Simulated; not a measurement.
# NaHoF4 (P4/mmm): Hubbard U and Hund's J by constrained RPA

Aim: U, U′ and J for the Ho f shell of NaHoF4 (P4/mmm).

Main program and level: unnamed code; non-magnetic LDA, then constrained RPA, plane waves, PAW.

## 1. Set-up

It takes space group P4/mmm (No. 123, tetragonal). The conventional cell has a = 3.760 Å, b = 3.760 Å, c = 5.411 Å, α = 90.00°, β = 90.00°, γ = 90.00°. Nearest to Na lie 8 F at 2.37 Å. Ho has 8 F at 2.26 Å nearest. F has 2 Ho at 2.26 Å and 2 Na at 2.37 Å nearest. Farther neighbours and most contacts between anions are not listed.

The cell and positions are those that the Materials Project relaxed with its own functionals (PBE, PBE+U or r2SCAN), kept fixed. At the settings of the band run the largest force is still 0.06 eV/Å. Spin-orbit coupling is left out unless a step names it. The default PAW set here is soft_2. Its files were made with PBE.

## 2. LDA bands and orbital weights

This step: DFT, LDA, plane waves, PAW.

File input.yaml:

```yaml
crystal:
  lattice:
    - [0.0, -2.65854657, 2.65854657]
    - [0.0, -2.65854657, -2.65854657]
    - [5.41067548, 0.0, 0.0]
  atoms:
    - { symbol: Na, position: [0.0, 0.0, 0.0] }
    - { symbol: Ho, position: [0.5, 0.5, 0.5] }
    - { symbol: F, position: [0.5, 0.0, 0.73274685] }
    - { symbol: F, position: [0.0, 0.5, 0.26725315] }
    - { symbol: F, position: [0.5, 0.0, 0.26725315] }
    - { symbol: F, position: [0.0, 0.5, 0.73274685] }
kpoints:
  mp_grid: { grid: [8, 8, 4] }
  band_path:
    path:
      - [[0.0, 0.0, 0.0], [0.0, 0.5, 0.0], [0.5, 0.5, 0.0], [0.0, 0.0, 0.0], [0.0, 0.0, 0.5], [0.0, 0.5, 0.5], [0.5, 0.5, 0.5], [0.0, 0.0, 0.5]]
      - [[0.0, 0.5, 0.0], [0.0, 0.5, 0.5]]
      - [[0.5, 0.5, 0.0], [0.5, 0.5, 0.5]]
    npoints: 10
hamiltonian:
  xc: lda
scf:
  occupations: { method: gaussian, width: 0.08 }
  n_extra_bands: 21
  max_iter: 150
output:
  eigenvalues: true
  forces: true
  stress: true
  fatbands: true
  write_density: true
  write_potential: true
  elf: true
  volumetric_format: npy
```

The run is started by

```
dft run input.yaml --threads 4 --pin off --max-ram 9216MiB --backend cpu --events-out ev --progress --plain --runs-dir out
```

Numbers of over 12 decimals in the logs are rounded to 6 here.

The program printed:

```text
Ho: projections on atomic orbitals take those of the free atom [Kr 4d10] 4f11 5s2 5p6 5d0 6s2, of charge +0.00 (hamiltonian.pseudopotentials.projection_atoms); the dataset's partial waves leave at most 4.5e-4 of an orbital's norm unspanned inside its sphere
scf.n_extra_bands = 21 over 29 filled bands (N_el = 58.0): the run solves 50 bands
Engine: dft, aarch64-unknown-linux-gnu
Pseudopotentials: kind: paw
Pseudopotential: Na, paw, valence charge 9, recommended cutoff 420 eV (normal), Na.paw
Pseudopotential: Ho, paw, valence charge 21, recommended cutoff 420 eV (normal), Ho.paw
Pseudopotential: F, paw, valence charge 7, recommended cutoff 420 eV (normal), F.paw
Functional definition: SPW92
  exchange = slater_x
  correlation = pw_c
Crystal: 6 atoms, lattice volume = 76.484 Å³
Basis set: ecut = 420 eV, 1475 PW (Γ)
Bands: 50, of which v1, the nominal top of the filled ones, is band 29 counted from 1 (28 counted from 0)
Symmetry: 16 space group operations
Space group: P4/mmm (ITA 123), of the structure as read, at distance tolerance 4.2e-5 Å
k-points: 45 of 256
Non-local potential: Na, projectors of the file, l = 0: 3, l = 1: 2, l = 2: 1
Non-local potential: Ho, projectors of the file, l = 0: 3, l = 1: 2, l = 2: 2, l = 3: 3
Non-local potential: F, projectors of the file, l = 0: 2, l = 1: 2, l = 2: 1
PAW form: soft (Blöchl's): semilocal exchange-correlation on the pseudo side does not see the compensation charge
PAW frozen core: Na, regenerated for the run's functional, and the local potential with it (the file was generated under x = pbe(κ = 0.804, μ = 0.219515), c = pbe(β = 0.066725))
PAW frozen core: Ho, regenerated for the run's functional, and the local potential with it (the file was generated under x = pbe(κ = 0.804, μ = 0.219515), c = pbe(β = 0.066725))
PAW frozen core: F, regenerated for the run's functional, and the local potential with it (the file was generated under x = pbe(κ = 0.804, μ = 0.219515), c = pbe(β = 0.066725))
PAW one-centre angular grid: Na, 110 points (default); XC on 64 Gauss nodes
PAW one-centre angular grid: Ho, 590 points (default); XC on 64 Gauss nodes
PAW one-centre angular grid: F, 110 points (default); XC on 64 Gauss nodes
Initial density: superposition of atomic densities (neutral atoms: chi_scale 0, normalization atom), corrected by the library's trained network
Initial wavefunctions: pseudopotential atomic-orbital guess
Functional: x = slater, c = lda
SCF iter   1: F=—  HF=-15748.670872 eV  |F-HF|=—  |Δ(HF+E_count)|=         —  Δρ=3.75e-2  dr2=7.75e-1  ethr=1.77e-3  ⟨swp⟩=5.5  Hψ=9890  notcnv=0  defer=269
preconditioner: auto → LDOS  [metal: Δε(μ)=0.002 eV  Ē_g=21.717 eV  σ=0.080 eV  W_gap=0.01  n_scr=20 (ndim 8)  ℏωp=31.2 eV  f_vac=0.159  D(μ)=36.60/eV (n_scr^D=1056)  β→1.0]
SCF iter   2: F=—  HF=-15749.490881 eV  |F-HF|=—  |Δ(HF+E_count)|=   8.20e-1  Δρ=1.28e-1  dr2=3.38e0  ethr=1.34e-3  ⟨swp⟩=2.5  Hψ=3956  notcnv=0  defer=528  recentre
SCF iter   3: F=—  HF=-15749.189976 eV  |F-HF|=—  |Δ(HF+E_count)|=   3.01e-1  Δρ=8.62e-2  dr2=1.55e0  ethr=1.34e-3  ⟨swp⟩=2.1  Hψ=3401  notcnv=0  defer=528
SCF iter   4: F=—  HF=-15748.649729 eV  |F-HF|=—  |Δ(HF+E_count)|=   5.40e-1  Δρ=3.21e-2  dr2=2.69e-1  ethr=1.34e-3  ⟨swp⟩=2.0  Hψ=2752  notcnv=0  defer=502
SCF iter   5: F=—  HF=-15748.528933 eV  |F-HF|=—  |Δ(HF+E_count)|=   1.21e-1  Δρ=2.91e-2  dr2=2.96e-1  ethr=4.63e-4  ⟨swp⟩=1.2  Hψ=1735  notcnv=0  defer=519
SCF iter   6: F=—  HF=-15748.509644 eV  |F-HF|=—  |Δ(HF+E_count)|=   1.93e-2  Δρ=1.85e-2  dr2=1.86e-1  ethr=4.63e-4  ⟨swp⟩=1.0  Hψ=1729  notcnv=0  defer=519
SCF iter   7: F=—  HF=-15748.686417 eV  |F-HF|=—  |Δ(HF+E_count)|=   1.77e-1  Δρ=5.26e-2  dr2=6.19e-1  ethr=3.20e-4  ⟨swp⟩=1.1  Hψ=1731  notcnv=0  defer=519  recentre
SCF iter   8: F=—  HF=-15748.615867 eV  |F-HF|=—  |Δ(HF+E_count)|=   7.05e-2  Δρ=4.46e-2  dr2=4.55e-1  ethr=3.20e-4  ⟨swp⟩=1.0  Hψ=2610  notcnv=0  defer=521
SCF iter   9: F=—  HF=-15748.623542 eV  |F-HF|=—  |Δ(HF+E_count)|=   7.68e-3  Δρ=3.83e-2  dr2=3.66e-1  ethr=3.20e-4  ⟨swp⟩=1.1  Hψ=1730  notcnv=0  defer=521
SCF iter  10: F=—  HF=-15748.637270 eV  |F-HF|=—  |Δ(HF+E_count)|=   1.37e-2  Δρ=4.82e-2  dr2=5.14e-1  ethr=3.20e-4  ⟨swp⟩=1.0  Hψ=1727  notcnv=0  defer=521
[...]
SCF iter  15: F=—  HF=-15748.501116 eV  |F-HF|=—  |Δ(HF+E_count)|=   1.60e-2  Δρ=3.51e-2  dr2=2.60e-1  ethr=9.34e-5  ⟨swp⟩=1.0  Hψ=1729  notcnv=0  defer=520  recentre
SCF iter  16: F=—  HF=-15748.482707 eV  |F-HF|=—  |Δ(HF+E_count)|=   1.84e-2  Δρ=9.85e-3  dr2=2.51e-2  ethr=9.34e-5  ⟨swp⟩=1.0  Hψ=2097  notcnv=0  defer=520
SCF iter  17: F=—  HF=-15748.477241 eV  |F-HF|=—  |Δ(HF+E_count)|=   5.47e-3  Δρ=5.02e-3  dr2=5.62e-3  ethr=4.32e-5  ⟨swp⟩=1.0  Hψ=2045  notcnv=0  defer=520
SCF iter  18: F=—  HF=-15748.476755 eV  |F-HF|=—  |Δ(HF+E_count)|=   4.86e-4  Δρ=2.23e-3  dr2=1.37e-3  ethr=9.68e-6  ⟨swp⟩=1.0  Hψ=1916  notcnv=0  defer=520
SCF iter  19: F=—  HF=-15748.476637 eV  |F-HF|=—  |Δ(HF+E_count)|=   1.18e-4  Δρ=7.90e-4  dr2=8.66e-5  ethr=2.37e-6  ⟨swp⟩=1.0  Hψ=1722  notcnv=0  defer=520
SCF iter  20: F=—  HF=-15748.476562 eV  |F-HF|=—  |Δ(HF+E_count)|=   7.52e-5  Δρ=3.30e-4  dr2=2.23e-5  ethr=1.49e-7  ⟨swp⟩=2.1  Hψ=2004  notcnv=0  defer=520
SCF iter  21: F=—  HF=-15748.476559 eV  |F-HF|=—  |Δ(HF+E_count)|=   2.39e-6  Δρ=1.96e-4  dr2=1.02e-5  ethr=3.84e-8  ⟨swp⟩=1.0  Hψ=1722  notcnv=0  defer=520
SCF iter  22: F=—  HF=-15748.476558 eV  |F-HF|=—  |Δ(HF+E_count)|=   1.24e-6  Δρ=5.11e-5  dr2=1.04e-6  ethr=1.76e-8  ⟨swp⟩=1.0  Hψ=1722  notcnv=0  defer=520
SCF iter  23: F=—  HF=-15748.476558 eV  |F-HF|=—  |Δ(HF+E_count)|=   5.40e-8  Δρ=1.55e-5  dr2=1.26e-7  ethr=1.79e-9  ⟨swp⟩=1.0  Hψ=1722  notcnv=0  defer=520
SCF iter  24: F=-15748.476558 eV  HF=-15748.476558 eV  |F-HF|=1.33e-8  |Δ(HF+E_count)|=   6.93e-9  Δρ=5.39e-6  dr2=8.42e-9  ethr=1.72e-10  ⟨swp⟩=14.3  Hψ=16061  notcnv=0
SCF 1 converged in 24 iterations: F = -15748.476558 eV  dr2 = 8.42e-9
  greatest PAW one-centre occupation: 0.999 electrons in one spin orbital (limit 2), on the Na atom at site 0 (counted from 0), in its partial waves of l = 0
NSCF: frozen V_eff on 93 k-points
SCF converged after 24 iterations
Free energy (F): -15748.476558 eV
Harris-Foulkes:  -15748.476558 eV  (|F-HF|=1.33e-8)
Internal energy: -15748.289335 eV  (E = F + TS)
E sigma→0 (E₀):  -15748.382946 eV
Entropy (-TS):   -0.187223 eV (-31.204 meV/atom)
Fermi energy:    5.957780 eV
--- Per-component energies (eV) ---
  E_band       = -344.066201
  E_kinetic    = 1319.891835
  E_local      = -7459.623332  (includes V_loc(G=0)·N_el)
  E_nonlocal   = 1043.532259
  E_hartree    = 2972.506938
  E_xc         = -547.441977
  E_vxc        = -681.987022  (∫ρ·V_xc dr)
  E_paw        = -7770.598402  (= ΣΔE_a)
  E_vpaw       = -510.907385  (= ΣTr[D̂ρ^β])
  E_aug_tail   = 0.008270  (compensation charges beyond the density's cutoff)
  E_ewald      = -5308.882983
  E_core_change = 2.318057  (= ΣΔE_core)
  E_smearing   = -0.187223  (= −TS)
  E_closure    = 0.000000  (closes the sum)
  Σ components = -15748.476558   (vs F -15748.476558, Δ=0.00e0)
--- Forces (eV/Å), atoms counted from 1 ---
  atom   1  Na     0.00000000    -0.00000000    -0.00000000
  atom   2  Ho     0.00000000     0.00000000     0.00000000
  atom   3  F     -0.06417788     0.00000000     0.00000000
  atom   4  F      0.06417788    -0.00000000     0.00000000
  atom   5  F      0.06417788    -0.00000000    -0.00000000
  atom   6  F     -0.06417788     0.00000000    -0.00000000
  max |Σ_I F_I| component: 2.78e-17 eV/Å
--- Stress (GPa, compression-positive) ---
       -2.829427      -0.000000       0.000000
       -0.000000      -3.600711       0.000000
        0.000000      -0.000000      -3.600711
  P = ⅓ Tr σ = -3.3436 GPa (-33.436 kbar)
--- Band table (eV; the first three rows and the last of 45) ---
  k-point 0: bands = [... 25 lower, 5.8907, 5.8907, 5.9429, 5.9999, 6.0163, 6.0163, 10.9541, 11.9569, ... 17 higher]
  k-point 1: bands = [... 25 lower, 5.8910, 5.8910, 5.9167, 5.9753, 6.0186, 6.0186, 11.5158, 12.0986, ... 17 higher]
  k-point 2: bands = [... 25 lower, 5.8914, 5.8914, 5.8938, 5.9562, 6.0209, 6.0209, 12.1696, 13.0111, ... 17 higher]
  k-point 44: bands = [... 25 lower, 5.8320, 5.8365, 5.9173, 5.9173, 5.9323, 6.1373, 12.0113, 13.3129, ... 17 higher]
```

Elapsed: 8.8 s, on 4 threads of Arm Neoverse V1, shared host; peak memory 0.52 GiB.

The column dr2 measures how far the density is from self-consistency, as an energy; F and HF (Harris–Foulkes) agree once it is small.

This step gave:

```
pressure : -3.344 GPa
```

The electronic bands at the labelled points (eV, zero at the Fermi level):

```
    point  band 26  band 27  band 28  band 29  band 30  band 31  band 32  band 33
        Γ    -0.07    -0.07    -0.01     0.04     0.06     0.06     5.00     6.00
  halfway    -0.09    -0.08    -0.03    -0.01     0.03     0.04     5.97     6.32
        X    -0.12    -0.05    -0.04    -0.02     0.03     0.03     6.09     7.14
  halfway    -0.10    -0.06    -0.06    -0.04    -0.03     0.08     6.38     6.43
        M    -0.13    -0.10    -0.06    -0.06    -0.02     0.19     5.92     6.51
  halfway    -0.08    -0.07    -0.06    -0.02    -0.02     0.04     6.36     6.65
        Γ    -0.07    -0.07    -0.01     0.04     0.06     0.06     5.00     6.00
  halfway    -0.07    -0.07    -0.04     0.02     0.06     0.06     5.56     6.14
        Z    -0.07    -0.07    -0.06     0.00     0.06     0.06     6.21     7.05
  halfway    -0.09    -0.07    -0.05    -0.01    -0.01     0.04     6.58     7.19
        R    -0.12    -0.06    -0.05    -0.01     0.01     0.03     6.91     7.16
  halfway    -0.09    -0.08    -0.05    -0.04    -0.01     0.05     6.45     7.17
        A    -0.13    -0.12    -0.04    -0.04    -0.03     0.18     6.05     7.36
  halfway    -0.07    -0.07    -0.06    -0.04    -0.01     0.00     6.60     7.06
        Z    -0.07    -0.07    -0.06     0.00     0.06     0.06     6.21     7.05
jump to X    -0.12    -0.05    -0.04    -0.02     0.03     0.03     6.09     7.14
  halfway    -0.12    -0.05    -0.05     0.00     0.01     0.03     6.43     7.15
        R    -0.12    -0.06    -0.05    -0.01     0.01     0.03     6.91     7.16
jump to M    -0.13    -0.10    -0.06    -0.06    -0.02     0.19     5.92     6.51
  halfway    -0.13    -0.11    -0.05    -0.05    -0.02     0.18     5.99     6.83
        A    -0.13    -0.12    -0.04    -0.04    -0.03     0.18     6.05     7.36
```

Of the projections kept (Ho 5d, Ho 4f, F 2p), the largest for each band there; the rest of the weight can lie on other orbitals:

```
point     band 26     band 27     band 28     band 29     band 30     band 31     band 32     band 33
    Γ  Ho 4f 0.98  Ho 4f 0.98  Ho 4f 0.87  Ho 4f 0.92  Ho 4f 0.91  Ho 4f 0.91           -  Ho 5d 0.78
    X  Ho 4f 1.00  Ho 4f 0.96  Ho 4f 0.93  Ho 4f 0.95  Ho 4f 0.94  Ho 4f 0.90  Ho 5d 0.88  Ho 5d 0.90
    M  Ho 4f 0.99  Ho 4f 0.98  Ho 4f 0.97  Ho 4f 0.97  Ho 4f 0.96  Ho 4f 0.81  Ho 5d 0.70  Ho 5d 0.91
    Γ  Ho 4f 0.98  Ho 4f 0.98  Ho 4f 0.87  Ho 4f 0.92  Ho 4f 0.91  Ho 4f 0.91           -  Ho 5d 0.78
    Z  Ho 4f 0.98  Ho 4f 0.98  Ho 4f 0.91  Ho 4f 0.95  Ho 4f 0.91  Ho 4f 0.91  Ho 5d 0.77   F 2p 0.09
    R  Ho 4f 1.00  Ho 4f 0.93  Ho 4f 0.96  Ho 4f 0.94  Ho 4f 0.93  Ho 4f 0.94  Ho 5d 0.95  Ho 5d 0.90
```

Electrostatic potential energy in the ac plane at fractional y = 0.000, with atoms of Na and F within 0.2 Å of it. With pseudopotentials it is smooth inside the atoms' cores, unlike the true potential.

Ten even steps from '_' (-42 eV) to '@' (12 eV), each cell a mean:
```
____==%%@@@@@@@@@@@@@@##--__
::==##@@@@@@@@@@@@@@@@%%**--
##%%%%@@@@@@##**%%@@@@@@%%##
@@@@@@@@@@**::::--##@@@@@@@@
@@@@@@@@%%--____..++@@@@@@@@
@@@@@@@@%%--____..++@@@@@@@@
@@@@@@@@@@**::..--##@@@@@@@@
@@@@@@@@@@@@##**%%@@@@@@@@@@
@@@@@@@@@@@@@@@@@@@@@@@@@@@@
@@@@@@@@@@@@@@@@@@@@@@@@@@@@
@@@@@@@@@@@@@@@@@@@@@@@@@@@@
@@@@@@@@@@@@%%%%@@@@@@@@@@@@
@@@@@@@@@@##----==%%@@@@@@@@
@@@@@@@@%%==..__..++@@@@@@@@
@@@@@@@@%%--____..++@@@@@@@@
@@@@@@@@@@++::..::**@@@@@@@@
%%%%@@@@@@%%**++**@@@@@@@@%%
==++##@@@@@@@@@@@@@@@@%%##++
__..++%%@@@@@@@@@@@@@@##==__
____==%%@@@@@@@@@@@@@@##::__
```
Columns run along a (3.8 Å; values clipped at the 3rd and 97th percentile), rows up along c (5.4 Å). Atoms in or near the plane, at fractional coordinates: Na at (0.00, 0.00), F at (0.50, 0.73), F at (0.50, 0.27).

Valence density in the ac plane at fractional y = 0.000, with atoms of Na and F within 0.2 Å of it. It is the smooth field of the valence electrons, not physical close to the nuclei.

Ten steps, logarithmic in the rise over the least value, from '_' (0 e/Å³) to '@' (19 e/Å³), each cell a mean:
```
@@%%++..______________::**%%
##**--..__....::....__..==**
--::......--======::......::
______..::++####**==::..____
______..--**%%%%%%++--..____
______..--**%%%%##++--..____
______..::++**##**==::______
________..--======::..______
__________..::::....________
____________......__________
__________..........________
________..::------::..______
______..::==****++--::______
______..--**%%%%##++::..____
______..--**%%@@%%++--..____
______..--++######==::..____
....__..::--++++==--..__....
**==::......::::::......--++
@@%%++..____....______::**%%
@@@@**..______________--##@@
```
Columns run along a (3.8 Å), rows up along c (5.4 Å). Atoms in or near the plane, at fractional coordinates: Na at (0.00, 0.00), F at (0.50, 0.73), F at (0.50, 0.27).

[end of part 1 of 2]

[Paths, hosts, dates, memory and timing lines, banners, echoed tables and standing remarks are left out of the program output.]

[Logs are printed without paths, hosts, clocks, repeated set-up lines and the standing remarks that a program may print on its own settings, such as how far it seeks lower states.]

[Runs of the session that timed out or met a known fault of the program may be left out.]

[Hosts, paths, dates, database ids (printed as entryN), source tags and the programs' standing remarks are cut or masked in the printed files.]
